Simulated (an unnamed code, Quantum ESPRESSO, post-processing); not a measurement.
# 1T-GeS2, layer by layer, part 3 of 8

Aim: screening, gap and ionisation potential of 1T-GeS2 against the number of layers.

Quantum ESPRESSO 7.5; plane-wave DFT, RPBE, GBRV ultrasoft pseudopotentials made under PBE; geometry by the unnamed code with PAW datasets.

So far. Step 3 (Self-consistent run, 1 layer: no field): The run needed 11 iterations to bring the estimated error under 1e-09 Ry; the largest force on any atom, held or free, is 0.10 eV/Å. Step 6 (Potential by pp.x, 1 layer): The slope in the vacuum is 0.100 eV/Å for an applied 0.10 V/Å, as it should be.

**7. Bands along a path, 1 layer: no field**

The density is frozen and the levels are solved along a path.

File n1.f0.bands.in:

```
&control
  prefix = 'n1.f0.bands'
  outdir = './out'
  pseudo_dir = './pseudo'
  calculation = 'bands'
  tefield = .true.
  dipfield = .true.
/
&system
  ibrav = 0
  nat = 3
  ntyp = 2
  ecutwfc = 40
  ecutrho = 200
  input_dft = 'rpbe'
  occupations = 'smearing'
  smearing = 'fd'
  degauss = 0.004
  edir = 3
  emaxpos = 0.97
  eopreg = 0.04
  eamp = 0.0
  nbnd = 17
/
&electrons
  conv_thr = 1e-07
  mixing_beta = 0.4
  electron_maxstep = 120
  mixing_mode = 'local-TF'
/
ATOMIC_SPECIES
  S   32.0600  s_pbe_v1.4.uspp.F.UPF
  Ge  72.6300  ge_pbe_v1.4.uspp.F.UPF
CELL_PARAMETERS angstrom
  3.44538027931212 -0.00000000000000 0.00000000000000
  -1.72269013965606 2.98378684758222 -0.00000000000000
  0.00000000000000 0.00000000000000 18.78885438200000
ATOMIC_POSITIONS crystal
  S   0.666666666667 0.333333333333 0.425678249977
  Ge  0.000000000000 0.000000000000 0.500000267507
  S   0.333333333333 0.666666666667 0.574321482516
K_POINTS crystal_b
4
  0.0000000000 0.0000000000 0.0000000000 12
  0.5000000000 0.0000000000 0.0000000000 12
  0.3333333333 0.3333333333 0.0000000000 12
  0.0000000000 0.0000000000 0.0000000000 1
```

Run with:

```
$ cp -r out/n1.f0.save out/n1.f0.bands.save
$ cp out/n1.f0.xml out/n1.f0.bands.xml
$ OMP_NUM_THREADS=1 mpirun -n 4 pw.x -nk 4 -in n1.f0.bands.in > n1.f0.bands.out
```

What it wrote:

```text
[banner, memory and clock lines left out]
Program PWSCF v.7.5 starts

          URL

     Presently no symmetry can be used with electric field

     IMPORTANT: XC functional enforced from input :
     Exchange-correlation= RPBE
                           (   1   4  44   4   0   0   0)
     Any further DFT definition will be discarded
     Please, verify this is what you really want

     Atomic positions and unit cell read from directory:
     ./out/n1.f0.bands.save/

     G-vector sticks info

     bravais-lattice index     =            0
     lattice parameter (alat)  =       6.5108  a.u.
     unit-cell volume          =    1303.4725 (a.u.)^3
     number of atoms/cell      =            3
     number of atomic types    =            2
     number of electrons       =        26.00
     number of Kohn-Sham states=           17
     kinetic-energy cutoff     =      40.0000  Ry
     charge density cutoff     =     200.0000  Ry
     Exchange-correlation= RPBE
                           (   1   4  44   4   0   0   0)

     celldm(1)=   6.510825  celldm(2)=   0.000000  celldm(3)=   0.000000
     celldm(4)=   0.000000  celldm(5)=   0.000000  celldm(6)=   0.000000

     crystal axes: (cart. coord. in units of alat)
               a(1) = (   1.000000  -0.000000   0.000000 )
               a(2) = (  -0.500000   0.866025  -0.000000 )
               a(3) = (   0.000000   0.000000   5.453347 )

     reciprocal axes: (cart. coord. in units 2 pi/alat)
               b(1) = (  1.000000  0.577350 -0.000000 )
               b(2) = (  0.000000  1.154701 -0.000000 )
               b(3) = (  0.000000  0.000000  0.183374 )

     PseudoPot. # 1 for S  read from file:
     ./pseudo/s_pbe_v1.4.uspp.F.UPF
     Pseudo is Ultrasoft + core correction, Zval =  6.0
     Generated by new atomic code, or converted to UPF format
     Using radial grid of  907 points,  6 beta functions with:
                l(1) =   0
                l(2) =   0
                l(3) =   1
                l(4) =   1
                l(5) =   2
                l(6) =   2
     Q(r) pseudized with  8 coefficients,  rinner =    1.300   1.300   1.300
                                                       1.300   1.300

     PseudoPot. # 2 for Ge read from file:
     ./pseudo/ge_pbe_v1.4.uspp.F.UPF
     Pseudo is Ultrasoft + core correction, Zval = 14.0
     Generated by new atomic code, or converted to UPF format
     Using radial grid of  873 points,  6 beta functions with:
                l(1) =   0
                l(2) =   0
                l(3) =   1
                l(4) =   1
                l(5) =   2
                l(6) =   2
     Q(r) pseudized with  8 coefficients,  rinner =    1.400   1.400   1.400
                                                       1.400   1.400

     atomic species   valence    mass     pseudopotential
     S                 6.00    32.06000     S ( 1.00)
     Ge               14.00    72.63000     Ge( 1.00)

     No symmetry found

   Cartesian axes

     site n.     atom                  positions (alat units)
         1        S      tau(   1) = (   0.5000000   0.2886751   2.3213712  )
         2        Ge     tau(   2) = (   0.0000000   0.0000000   2.7266750  )
         3        S      tau(   3) = (  -0.0000000   0.5773503   3.1319744  )

     number of k points=    37  Fermi-Dirac smearing, width (Ry)=  0.0040
                       cart. coord. in units 2pi/alat
        k(    1) = (   0.0000000   0.0000000   0.0000000), wk =   0.0540541
        k(    2) = (   0.0416667   0.0240563   0.0000000), wk =   0.0540541
        k(    3) = (   0.0833333   0.0481125   0.0000000), wk =   0.0540541
        k(    4) = (   0.1250000   0.0721688   0.0000000), wk =   0.0540541
        k(    5) = (   0.1666667   0.0962250   0.0000000), wk =   0.0540541
        k(    6) = (   0.2083333   0.1202813   0.0000000), wk =   0.0540541
        k(    7) = (   0.2500000   0.1443376   0.0000000), wk =   0.0540541
        k(    8) = (   0.2916667   0.1683938   0.0000000), wk =   0.0540541
        k(    9) = (   0.3333333   0.1924501   0.0000000), wk =   0.0540541
        k(   10) = (   0.3750000   0.2165064   0.0000000), wk =   0.0540541
        k(   11) = (   0.4166667   0.2405626   0.0000000), wk =   0.0540541
        k(   12) = (   0.4583333   0.2646189   0.0000000), wk =   0.0540541
        k(   13) = (   0.5000000   0.2886751   0.0000000), wk =   0.0540541
        k(   14) = (   0.4861111   0.3127314   0.0000000), wk =   0.0540541
        k(   15) = (   0.4722222   0.3367877   0.0000000), wk =   0.0540541
        k(   16) = (   0.4583333   0.3608439   0.0000000), wk =   0.0540541
        k(   17) = (   0.4444444   0.3849002   0.0000000), wk =   0.0540541
        k(   18) = (   0.4305556   0.4089564   0.0000000), wk =   0.0540541
        k(   19) = (   0.4166667   0.4330127   0.0000000), wk =   0.0540541
        k(   20) = (   0.4027778   0.4570690   0.0000000), wk =   0.0540541
        k(   21) = (   0.3888889   0.4811252   0.0000000), wk =   0.0540541
        k(   22) = (   0.3750000   0.5051815   0.0000000), wk =   0.0540541
        k(   23) = (   0.3611111   0.5292377   0.0000000), wk =   0.0540541
        k(   24) = (   0.3472222   0.5532940   0.0000000), wk =   0.0540541
        k(   25) = (   0.3333333   0.5773503   0.0000000), wk =   0.0540541
        k(   26) = (   0.3055556   0.5292377   0.0000000), wk =   0.0540541
        k(   27) = (   0.2777778   0.4811252   0.0000000), wk =   0.0540541
        k(   28) = (   0.2500000   0.4330127   0.0000000), wk =   0.0540541
        k(   29) = (   0.2222222   0.3849002   0.0000000), wk =   0.0540541
        k(   30) = (   0.1944444   0.3367877   0.0000000), wk =   0.0540541
        k(   31) = (   0.1666667   0.2886751   0.0000000), wk =   0.0540541
        k(   32) = (   0.1388889   0.2405626   0.0000000), wk =   0.0540541
        k(   33) = (   0.1111111   0.1924501   0.0000000), wk =   0.0540541
        k(   34) = (   0.0833333   0.1443376   0.0000000), wk =   0.0540541
        k(   35) = (   0.0555556   0.0962250   0.0000000), wk =   0.0540541
        k(   36) = (   0.0277778   0.0481125   0.0000000), wk =   0.0540541
        k(   37) = (   0.0000000   0.0000000   0.0000000), wk =   0.0540541

     Dense  grid:    62337 G-vectors     FFT dimensions: (  30,  30, 160)

     Smooth grid:    44441 G-vectors     FFT dimensions: (  27,  27, 144)

     The potential is recalculated from file :
     ./out/n1.f0.bands.save/charge-density

     negative rho (up, down):  4.702E-05 0.000E+00

     Adding external electric field

     Computed dipole along edir(3) :
        Dipole                0.0000 Ry au,          0.0000 Debye
        Dipole field          0.0000 Ry au,

[...]
2.6716

          k = 0.1250 0.0722 0.0000 (  5613 PWs)   bands (ev):

   -26.8778 -26.8718 -26.8463 -26.8448 -26.8432 -16.8505 -14.5811  -8.1341
    -4.4702  -3.6108  -3.5105  -3.3646  -2.4606   0.3388   2.1558   2.8853
     2.8944

          k = 0.1667 0.0962 0.0000 (  5589 PWs)   bands (ev):

   -26.8800 -26.8698 -26.8473 -26.8433 -26.8427 -16.6896 -14.4779  -8.1969
    -5.1218  -3.8871  -3.8182  -3.4432  -2.4652   0.2448   2.3191   3.1378
     3.3274

          k = 0.2083 0.1203 0.0000 (  5599 PWs)   bands (ev):

   -26.8826 -26.8677 -26.8488 -26.8420 -26.8410 -16.4859 -14.3558  -8.3393
    -5.7033  -4.2476  -4.1552  -3.3804  -2.5062  -0.0103   2.5175   3.3907
     3.6032

          k = 0.2500 0.1443 0.0000 (  5597 PWs)   bands (ev):

   -26.8857 -26.8658 -26.8504 -26.8408 -26.8386 -16.2420 -14.2242  -8.5953
    -6.1762  -4.6154  -4.4039  -3.3172  -2.5702  -0.3346   2.6613   3.6087
     3.6618

          k = 0.2917 0.1684 0.0000 (  5561 PWs)   bands (ev):

   -26.8888 -26.8642 -26.8520 -26.8393 -26.8361 -15.9624 -14.0969  -8.9593
    -6.5507  -4.8768  -4.6250  -3.2631  -2.6442  -0.6709   2.7117   3.5887
     3.7709

          k = 0.3333 0.1925 0.0000 (  5554 PWs)   bands (ev):

   -26.8918 -26.8631 -26.8534 -26.8376 -26.8337 -15.6537 -13.9931  -9.3764
    -6.8693  -5.0100  -4.8126  -3.2276  -2.7178  -0.9857   2.6844   3.4829
     3.8749

          k = 0.3750 0.2165 0.0000 (  5546 PWs)   bands (ev):

   -26.8944 -26.8623 -26.8546 -26.8358 -26.8317 -15.3265 -13.9368  -9.7763
    -7.1529  -5.0325  -4.9624  -3.2172  -2.7826  -1.2547   2.6139   3.4168
     3.9323

          k = 0.4167 0.2406 0.0000 (  5552 PWs)   bands (ev):

   -26.8964 -26.8619 -26.8554 -26.8344 -26.8301 -14.9983 -13.9514 -10.0999
    -7.3865  -5.0714  -4.9900  -3.2314  -2.8329  -1.4585   2.5343   3.4262
     3.9593

          k = 0.4583 0.2646 0.0000 (  5546 PWs)   bands (ev):

   -26.8977 -26.8617 -26.8560 -26.8334 -26.8292 -14.7041 -14.0406 -10.3069
    -7.5422  -5.1375  -4.9350  -3.2562  -2.8645  -1.5840   2.4743   3.5144
     3.9114

          k = 0.5000 0.2887 0.0000 (  5526 PWs)   bands (ev):

   -26.8981 -26.8616 -26.8562 -26.8331 -26.8288 -14.5529 -14.1208 -10.3776
    -7.5970  -5.1597  -4.9106  -3.2686  -2.8753  -1.6261   2.4523   3.6290
     3.7428

          k = 0.4861 0.3127 0.0000 (  5526 PWs)   bands (ev):

   -26.8979 -26.8618 -26.8561 -26.8332 -26.8289 -14.5477 -14.1165 -10.3812
    -7.5894  -5.2087  -4.9170  -3.2625  -2.9062  -1.5778   2.5038   3.6452
     3.7473

          k = 0.4722 0.3368 0.0000 (  5522 PWs)   bands (ev):

   -26.8973 -26.8623 -26.8557 -26.8335 -26.8289 -14.5321 -14.1038 -10.3920
    -7.5665  -5.3435  -4.9375  -3.2473  -2.9920  -1.4433   2.6523   3.6873
     3.7608

          k = 0.4583 0.3608 0.0000 (  5532 PWs)   bands (ev):

   -26.8964 -26.8632 -26.8552 -26.8340 -26.8290 -14.5065 -14.0834 -10.4110
    -7.5286  -5.5358  -4.9770  -3.2292  -3.1146  -1.2493   2.8821   3.7073
     3.7824

          k = 0.4444 0.3849 0.0000 (  5518 PWs)   bands (ev):

   -26.8952 -26.8643 -26.8544 -26.8347 -26.8291 -14.4713 -14.0565 -10.4392
    -7.4756  -5.7556  -5.0425  -3.2501  -3.2126  -1.0278   3.1716   3.6477
     3.8108

          k = 0.4306 0.4090 0.0000 (  5540 PWs)   bands (ev):

   -26.8936 -26.8657 -26.8534 -26.8355 -26.8293 -14.4272 -14.0246 -10.4774
    -7.4081  -5.9787  -5.1419  -3.3742  -3.1999  -0.8090   3.4972   3.5656
     3.8439

          k = 0.4167 0.4330 0.0000 (  5548 PWs)   bands (ev):

   -26.8919 -26.8674 -26.8523 -26.8365 -26.8294 -14.3751 -13.9902 -10.5261
    -7.3263  -6.1874  -5.2798  -3.4687  -3.1926  -0.6169   3.4973   3.8301
     3.8826

          k = 0.4028 0.4571 0.0000 (  5552 PWs)   bands (ev):

   -26.8899 -26.8693 -26.8510 -26.8376 -26.8296 -14.3161 -13.9566 -10.5842
    -7.2309  -6.3692  -5.4536  -3.5248  -3.1926  -0.4667   3.4581   3.9064
     4.1591

          k = 0.3889 0.4811 0.0000 (  5564 PWs)   bands (ev):

   -26.8879 -26.8713 -26.8496 -26.8388 -26.8298 -14.2517 -13.9281 -10.6489
    -7.1229  -6.5161  -5.6538  -3.5433  -3.2019  -0.3638   3.4542   3.9272
     4.4372

          k = 0.3750 0.5052 0.0000 (  5564 PWs)   bands (ev):

   -26.8858 -26.8733 -26.8481 -26.8401 -26.8300 -14.1835 -13.9098 -10.7145
    -7.0043  -6.6239  -5.8667  -3.5302  -3.2228  -0.3038   3.4857   3.9290
     4.6456

          k = 0.3611 0.5292 0.0000 (  5558 PWs)   bands (ev):

   -26.8837 -26.8755 -26.8466 -26.8413 -26.8302 -14.1136 -13.9079 -10.7729
    -6.8795  -6.6917  -6.0760  -3.4927  -3.2573  -0.2763   3.5486   3.9026
     4.7734

          k = 0.3472 0.5533 0.0000 (  5556 PWs)   bands (ev):

   -26.8816 -26.8776 -26.8452 -26.8426 -26.8303 -14.0441 -13.9287 -10.8147
    -6.7637  -6.7212  -6.2568  -3.4376  -3.3066  -0.2682   3.6366   3.8408
     4.8326

          k = 0.3333 0.5774 0.0000 (  5550 PWs)   bands (ev):

   -26.8796 -26.8796 -26.8438 -26.8438 -26.8303 -13.9776 -13.9775 -10.8305
    -6.7159  -6.7159  -6.3419  -3.3707  -3.3707  -0.2677   3.7431   3.7431
     4.8476

          k = 0.3056 0.5292 0.0000 (  5558 PWs)   bands (ev):

   -26.8832 -26.8759 -26.8461 -26.8419 -26.8302 -14.1687 -13.8643 -10.7576
    -6.9135  -6.6200  -6.1119  -3.5346  -3.2207  -0.2573   3.4772   3.9853
     4.8062

          k = 0.2778 0.4811 0.0000 (  5564 PWs)   bands (ev):

   -26.8859 -26.8727 -26.8480 -26.8411 -26.8298 -14.4703 -13.7950 -10.5361
    -7.0864  -6.4479  -5.7360  -3.7140  -3.0766  -0.2138   3.2036   4.2201
     4.6885

          k = 0.2500 0.4330 0.0000 (  5567 PWs)   bands (ev):

   -26.8874 -26.8702 -26.8494 -26.8412 -26.8297 -14.8402 -13.7855 -10.1905
    -7.1102  -6.2486  -5.3219  -3.8522  -2.9662  -0.1421   2.9995   4.3738
     4.5001

          k = 0.2222 0.3849 0.0000 (  5567 PWs)   bands (ev):

   -26.8878 -26.8685 -26.8501 -26.8418 -26.8304 -15.2349 -13.8398  -9.7615
    -6.9662  -6.0692  -4.8932  -3.8864  -2.9091  -0.0583   2.8964   4.2659
     4.3516

          k = 0.1944 0.3368 0.0000 (  5581 PWs)   bands (ev):

   -26.8871 -26.8675 -26.8502 -26.8426 -26.8321 -15.6225 -13.9484  -9.2956
    -6.6606  -5.9268  -4.4704  -3.7794  -2.9096   0.0277   2.8772   4.0235
     4.1186

          k = 0.1667 0.2887 0.0000 (  5575 PWs)   bands (ev):

   -26.8854 -26.8673 -26.8497 -26.8432 -26.8347 -15.9820 -14.0923  -8.8503
    -6.2141  -5.7751  -4.0784  -3.5521  -2.9534   0.1180   2.8704   3.7565
     3.8263

          k = 0.1389 0.2406 0.0000 (  5591 PWs)   bands (ev):

   -26.8832 -26.8680 -26.8487 -26.8438 -26.8378 -16.3001 -14.2503  -8.4916
    -5.6550  -5.5234  -3.7521  -3.2678  -3.0061   0.2211   2.7868   3.3520
     3.7083

          k = 0.1111 0.1925 0.0000 (  5587 PWs)   bands (ev):

   -26.8807 -26.8694 -26.8474 -26.8444 -26.8406 -16.5684 -14.4032  -8.2637
    -5.1069  -5.0169  -3.5496  -3.0045  -2.9931   0.3308   2.6207   2.9522
     3.5834

          k = 0.0833 0.1443 0.0000 (  5611 PWs)   bands (ev):

   -26.8784 -26.8712 -26.8460 -26.8452 -26.8426 -16.7813 -14.5359  -8.1545
    -4.5380  -4.3439  -3.5029  -2.9070  -2.7760   0.3881   2.4161   2.6129
     3.2701

          k = 0.0556 0.0962 0.0000 (  5621 PWs)   bands (ev):

   -26.8765 -26.8731 -26.8466 -26.8448 -26.8433 -16.9354 -14.6377  -8.1171
    -3.8939  -3.7188  -3.5124  -2.7850  -2.6421   0.2797   2.1577   2.4359
     2.8225

          k = 0.0278 0.0481 0.0000 (  5653 PWs)   bands (ev):

   -26.8753 -26.8744 -26.8476 -26.8439 -26.8435 -17.0287 -14.7014  -8.1100
    -3.5853  -3.2990  -3.1797  -2.6946  -2.6086   0.0162   1.8245   2.4423
     2.5518

          k = 0.0000 0.0000 0.0000 (  5627 PWs)   bands (ev):

   -26.8749 -26.8749 -26.8480 -26.8436 -26.8436 -17.0599 -14.7231  -8.1101
    -3.5945  -2.9917  -2.9917  -2.6558  -2.6558  -0.1372   1.6541   2.4797
     2.4797

     XML data file, pseudopotentials, collected wavefunctions

Note: The following floating-point exceptions are signalling: IEEE_UNDERFLOW_FLAG
Note: The following floating-point exceptions are signalling: IEEE_UNDERFLOW_FLAG
Note: The following floating-point exceptions are signalling: IEEE_UNDERFLOW_FLAG
Note: The following floating-point exceptions are signalling: IEEE_UNDERFLOW_FLAG
```

Numbers from this step:

| Item | Value |
| --- | --- |
| dipole along the normal | 0 e·Å |
| valence top, on the run's zero | -2.461 eV |
| conduction bottom, on the run's zero | -1.626 eV |
| gap by band count | 0.8345 eV |

Band numbers count within the set of bands kept for display. Electronic bands along the path, in eV, zero at the highest filled level of the SCF mesh; v1 is the highest filled band, c1 the lowest empty one:

```
  point     v4     v3     v2     v1    c1    c2    c3    c4
      Γ  -0.53  -0.53  -0.19  -0.19  2.33  4.12  4.94  4.94
halfway  -2.15  -1.94  -0.85  -0.11  2.13  5.13  6.07  6.13
      M  -2.69  -2.45  -0.80  -0.41  0.84  4.92  6.09  6.21
halfway  -3.72  -2.81  -1.00  -0.73  1.85  5.96  6.30  6.35
      K  -4.25  -3.88  -0.91  -0.91  2.20  6.21  6.21  7.31
halfway  -3.31  -1.61  -1.09  -0.49  2.58  5.34  6.22  6.29
      Γ  -0.53  -0.53  -0.19  -0.19  2.33  4.12  4.94  4.94
```

The electronic bands as a text plot (rows in eV, shown from -8.0 to 4.9 only):

```
    4.7 |++++++++          +++                            +++++++
    4.1 |+++                                                  +++
    3.6 |
    3.1 |    ++                                         ++++
    2.5 |++++  +++                          ++++++++++++    +++++
    2.0 |         ++++             +++++++++
    1.4 |             +++       +++
    0.9 |                +++++++
    0.4 |
   -0.2 |**********************                 ****      *******
   -0.7 |***************************************    ******    ***
   -1.3 |********                  *****  ***********************
   -1.8 |    **  ***                              ****    **
   -2.3 |         ****************              **      ****
   -2.9 |      **        ******** ***         **      ****
   -3.4 |        *               **  ***  ****  ********
   -4.0 |         ****             **** ********  ****
   -4.5 |             ***            *************
   -5.0 |                ************
   -5.6 |********                                       *********
   -6.1 |        ***                                  **
   -6.6 |           ****                          ****
   -7.2 |               *                       **
   -7.7 |                *********            **
         Γ                   M           K                      Γ
```

Along this path the valence top lies between Γ and M and the conduction bottom at M.

**8. Polarisability from the dipole between 0 and 0.1 V/A, 1 layer**

Read from the output:

- change of slope in the vacuum: 0.10000 eV/Å
- polarisability a cell: 3.852 Å³
- sheet polarisability 4πα/A: 4.709 Å

Table of change of the potential energy, second field less first by z:

z (Å), change of the potential energy, second field less first (eV) and a bar from the least value:
```
        0     -0.352 ######
        1     -0.604 
        2     -0.504 ##
        3     -0.404 #####
        4     -0.304 #######
        5     -0.204 ##########
        6     -0.108 ############
        7     -0.032 ##############
        8     -0.008 ###############
        9     -0.005 ###############
       10      0.006 ###############
       11      0.009 ###############
       12      0.044 ################
       13      0.128 ##################
       14      0.226 ####################
       15      0.326 #######################
       16      0.426 #########################
       17      0.526 ############################
       18      0.626 ##############################
```

(Part 3 of 8 ends here.)

[Logs are printed without paths, hosts, clocks, repeated set-up lines and the standing remarks that a program may print on its own settings, such as how far it seeks lower states.]

[Hosts, paths, dates, database ids (printed as entryN), source tags and the programs' standing remarks are cut or masked in the printed files.]

[Maps of the electrostatic potential energy from the unnamed code leave out the sawtooth potential of an applied field or a dipole correction, so their vacuum need not be flat; planar profiles and work functions include it.]
